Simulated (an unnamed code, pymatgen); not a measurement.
## Powder patterns of BiB₂ with pymatgen

Wanted: positions, intensities and indices of the lines of BiB2. A made-up structure: cell and coordinates come from a PBE relaxation of a made-up starting structure.

Library: pymatgen 2026.9.24; kinematic powder X-ray diffraction, neutral independent atoms without anomalous dispersion, Lorentz-polarisation factor of an unpolarised beam without monochromator.

## Run 1: Ag Kα (mean) X-rays, λ = 0.560885 Å

File sample.cif:

```cif
data_sample
_cell_length_a 3.18862
_cell_length_b 3.18862
_cell_length_c 4.76655
_cell_angle_alpha 90.0000
_cell_angle_beta 90.0000
_cell_angle_gamma 120.0000
_space_group_name_H-M_alt 'P6/mmm'
_space_group_IT_number 191
loop_
_space_group_symop_operation_xyz
  'x,y,z'
  '-x,-y,-z'
  'x-y,x,z'
  '-x+y,-x,-z'
  '-y,x-y,z'
  'y,-x+y,-z'
  '-x,-y,z'
  'x,y,-z'
  '-x+y,-x,z'
  'x-y,x,-z'
  'y,-x+y,z'
  '-y,x-y,-z'
  '-y,-x,-z'
  'y,x,z'
  '-x,-x+y,-z'
  'x,x-y,z'
  '-x+y,y,-z'
  'x-y,-y,z'
  'y,x,-z'
  '-y,-x,z'
  'x,x-y,-z'
  '-x,-x+y,z'
  'x-y,-y,-z'
  '-x+y,y,z'
loop_
_atom_site_label
_atom_site_type_symbol
_atom_site_fract_x
_atom_site_fract_y
_atom_site_fract_z
_atom_site_occupancy
  Bi1 Bi 0.000000 0.000000 0.000000 1
  B1 B 0.666667 0.333333 0.500000 1
```

run.py:

```python
from pymatgen.analysis.diffraction.xrd import XRDCalculator
from pymatgen.core import Structure

s = Structure.from_file("sample.cif")
print(s.composition.formula, "|", len(s), "sites | density %.3f g/cm^3" % s.density)
calc = XRDCalculator(wavelength="AgKa", debye_waller_factors={"Bi": 0.38, "B": 1.0})
pat = calc.get_pattern(s, two_theta_range=(1, 40))
print("2theta      d       I   hkl x multiplicity")
for tt, d, i, hkls in zip(pat.x, pat.d_hkls, pat.y, pat.hkls):
    if i >= 0.1:
        print("%7.3f %7.4f %7.2f  " % (tt, d, i) + " ".join("(" + " ".join(map(str, h["hkl"])) + ")x%d" % h["multiplicity"] for h in hkls))
```

```console
$ python run.py
```

```text
Bi1 B2 | 3 sites | density 9.124 g/cm^3
2theta      d       I   hkl x multiplicity
  6.746  4.7665   65.49  (0 0 0 1)x2
 11.658  2.7614   62.02  (1 0 -1 0)x6
 13.481  2.3894  100.00  (1 0 -1 1)x12
 13.515  2.3833   17.74  (0 0 0 2)x2
 17.884  1.8042   40.70  (1 0 -1 2)x12
 20.262  1.5943   16.93  (2 -1 -1 0)x6
 20.333  1.5888    4.42  (0 0 0 3)x2
 21.378  1.5120   22.89  (2 -1 -1 1)x12
 23.438  1.3807    9.19  (2 0 -2 0)x6
 23.500  1.3772   20.39  (1 0 -1 3)x12
 24.416  1.3262   18.08  (2 0 -2 1)x12
 24.436  1.3251   19.02  (2 -1 -1 2)x12
 27.152  1.1947   11.51  (2 0 -2 2)x12
 27.224  1.1916    2.24  (0 0 0 4)x2
 28.859  1.1254    8.89  (2 -1 -1 3)x12
 29.704  1.0941    8.53  (1 0 -1 4)x12
 31.173  1.0437    7.22  (3 -1 -2 0)x12
 31.220  1.0422    7.99  (2 0 -2 3)x12
 31.931  1.0196   14.76  (3 -1 -2 1)x24
 34.115  0.9561   10.45  (3 -1 -2 2)x24
 34.173  0.9545    6.06  (2 -1 -1 4)x12
 34.216  0.9533    0.82  (0 0 0 5)x2
 35.477  0.9205    2.63  (3 0 -3 0)x6
 36.155  0.9038    3.99  (3 0 -3 1)x12
 36.224  0.9021    4.18  (2 0 -2 4)x12
 36.265  0.9011    4.61  (1 0 -1 5)x12
 37.505  0.8723    8.09  (3 -1 -2 3)x24
 38.126  0.8587    3.98  (3 0 -3 2)x12
```

It took 1.2 s on 4 threads of Arm Neoverse V2, on a shared host, peak memory 0.17 GiB.

28 lines are printed; the strongest is 101 at 13.48° (d = 2.389 Å).

## Run 2

run.py:

```python
from pymatgen.analysis.diffraction.xrd import XRDCalculator
from pymatgen.core import Lattice, Structure

s = Structure.from_spacegroup(
    "P6/mmm", Lattice.hexagonal(3.18862, 4.76655),
    ["Bi", "B"],
    [[0, 0, 0],
     [2/3, 1/3, 0.5]], tol=1e-3)
print(s.composition.formula, "|", len(s), "sites | density %.3f g/cm^3" % s.density)
calc = XRDCalculator(wavelength="MoKa", symprec=1.5, debye_waller_factors={"Bi": 1.11, "B": 1.84})
pat = calc.get_pattern(s, two_theta_range=(0, 55))
from math import pi
print("  2theta        Q        d        I  hkl")
for tt, d, i, hkls in zip(pat.x, pat.d_hkls, pat.y, pat.hkls):
    if i >= 0.1:
        print(f"{tt:8.3f} {2 * pi / d:8.4f} {d:8.4f} {i:8.2f}  " + " ".join("(" + " ".join(map(str, h["hkl"])) + ")x%d" % h["multiplicity"] for h in hkls))
```

```console
$ python run.py
```

```text
Bi1 B2 | 3 sites | density 9.124 g/cm^3
  2theta        Q        d        I  hkl
   8.551   1.3182   4.7665    69.38  (0 0 0 1)x2
  14.788   2.2753   2.7614    63.26  (1 0 -1 0)x6
  17.106   2.6296   2.3894   100.00  (1 0 -1 1)x12
  17.150   2.6364   2.3833    17.73  (0 0 0 2)x2
  22.719   3.4825   1.8042    38.46  (1 0 -1 2)x12
  25.758   3.9410   1.5943    15.39  (2 -1 -1 0)x6
  25.848   3.9545   1.5888     4.02  (0 0 0 3)x2
  27.187   4.1556   1.5120    20.46  (2 -1 -1 1)x12
  29.829   4.5507   1.3807     7.91  (2 0 -2 0)x6
  29.908   4.5624   1.3772    17.49  (1 0 -1 3)x12
  31.086   4.7378   1.3262    15.24  (2 0 -2 1)x12
  31.111   4.7415   1.3251    16.01  (2 -1 -1 2)x12
  34.609   5.2592   1.1947     9.19  (2 0 -2 2)x12
  34.701   5.2727   1.1916     1.78  (0 0 0 4)x2
  36.814   5.5830   1.1254     6.83  (2 -1 -1 3)x12
  37.907   5.7427   1.0941     6.42  (1 0 -1 4)x12
  39.812   6.0200   1.0437     5.25  (3 -1 -2 0)x12
  39.873   6.0289   1.0422     5.79  (2 0 -2 3)x12
  40.797   6.1626   1.0196    10.51  (3 -1 -2 1)x24
  43.641   6.5720   0.9561     7.06  (3 -1 -2 2)x24
  43.716   6.5828   0.9545     4.07  (2 -1 -1 4)x12
  43.773   6.5909   0.9533     0.55  (0 0 0 5)x2
  45.420   6.8260   0.9205     1.71  (3 0 -3 0)x6
  46.307   6.9521   0.9038     2.56  (3 0 -3 1)x12
  46.398   6.9649   0.9021     2.67  (2 0 -2 4)x12
  46.452   6.9726   0.9011     2.93  (1 0 -1 5)x12
  48.079   7.2027   0.8723     4.97  (3 -1 -2 3)x24
  48.895   7.3174   0.8587     2.40  (3 0 -3 2)x12
  51.485   7.6793   0.8182     1.53  (2 -1 -1 5)x12
  52.948   7.8820   0.7972     0.80  (4 -2 -2 0)x6
  52.997   7.8888   0.7965     1.32  (3 0 -3 3)x12
  53.144   7.9091   0.7944     0.26  (0 0 0 6)x2
  53.742   7.9915   0.7862     1.23  (4 -2 -2 1)x12
  53.823   8.0026   0.7851     2.57  (3 -1 -2 4)x24
  53.871   8.0093   0.7845     1.40  (2 0 -2 5)x12
```

It took 1.2 s on 4 threads of Arm Neoverse V2, on a shared host, peak memory 0.17 GiB.

The tolerance is unsoundly loose, but the program finds the same group here.

**Reading.** The cell of run 1 is hexagonal, P6/mmm. In the true structure no condition holds for general hkl: the lattice is primitive. The space group sets no further condition on zones or rows. Absences alone leave P3, P-3, P312, P321, P3m1, P31m, P-31m, P-3m1, P6, P-6, P6/m, P622, P6mm, P-6m2, P-62m and P6/mmm; intensities must choose among them. pymatgen writes hexagonal indices with four numbers and prints one member of each family of equal d, which need not be the member that the centring allows; its multiplicities count absent members too.

[Logs are printed without paths, hosts, clocks, repeated set-up lines and the standing remarks that a program may print on its own settings, such as how far it seeks lower states.]

[A formula made up here can match a known compound.]
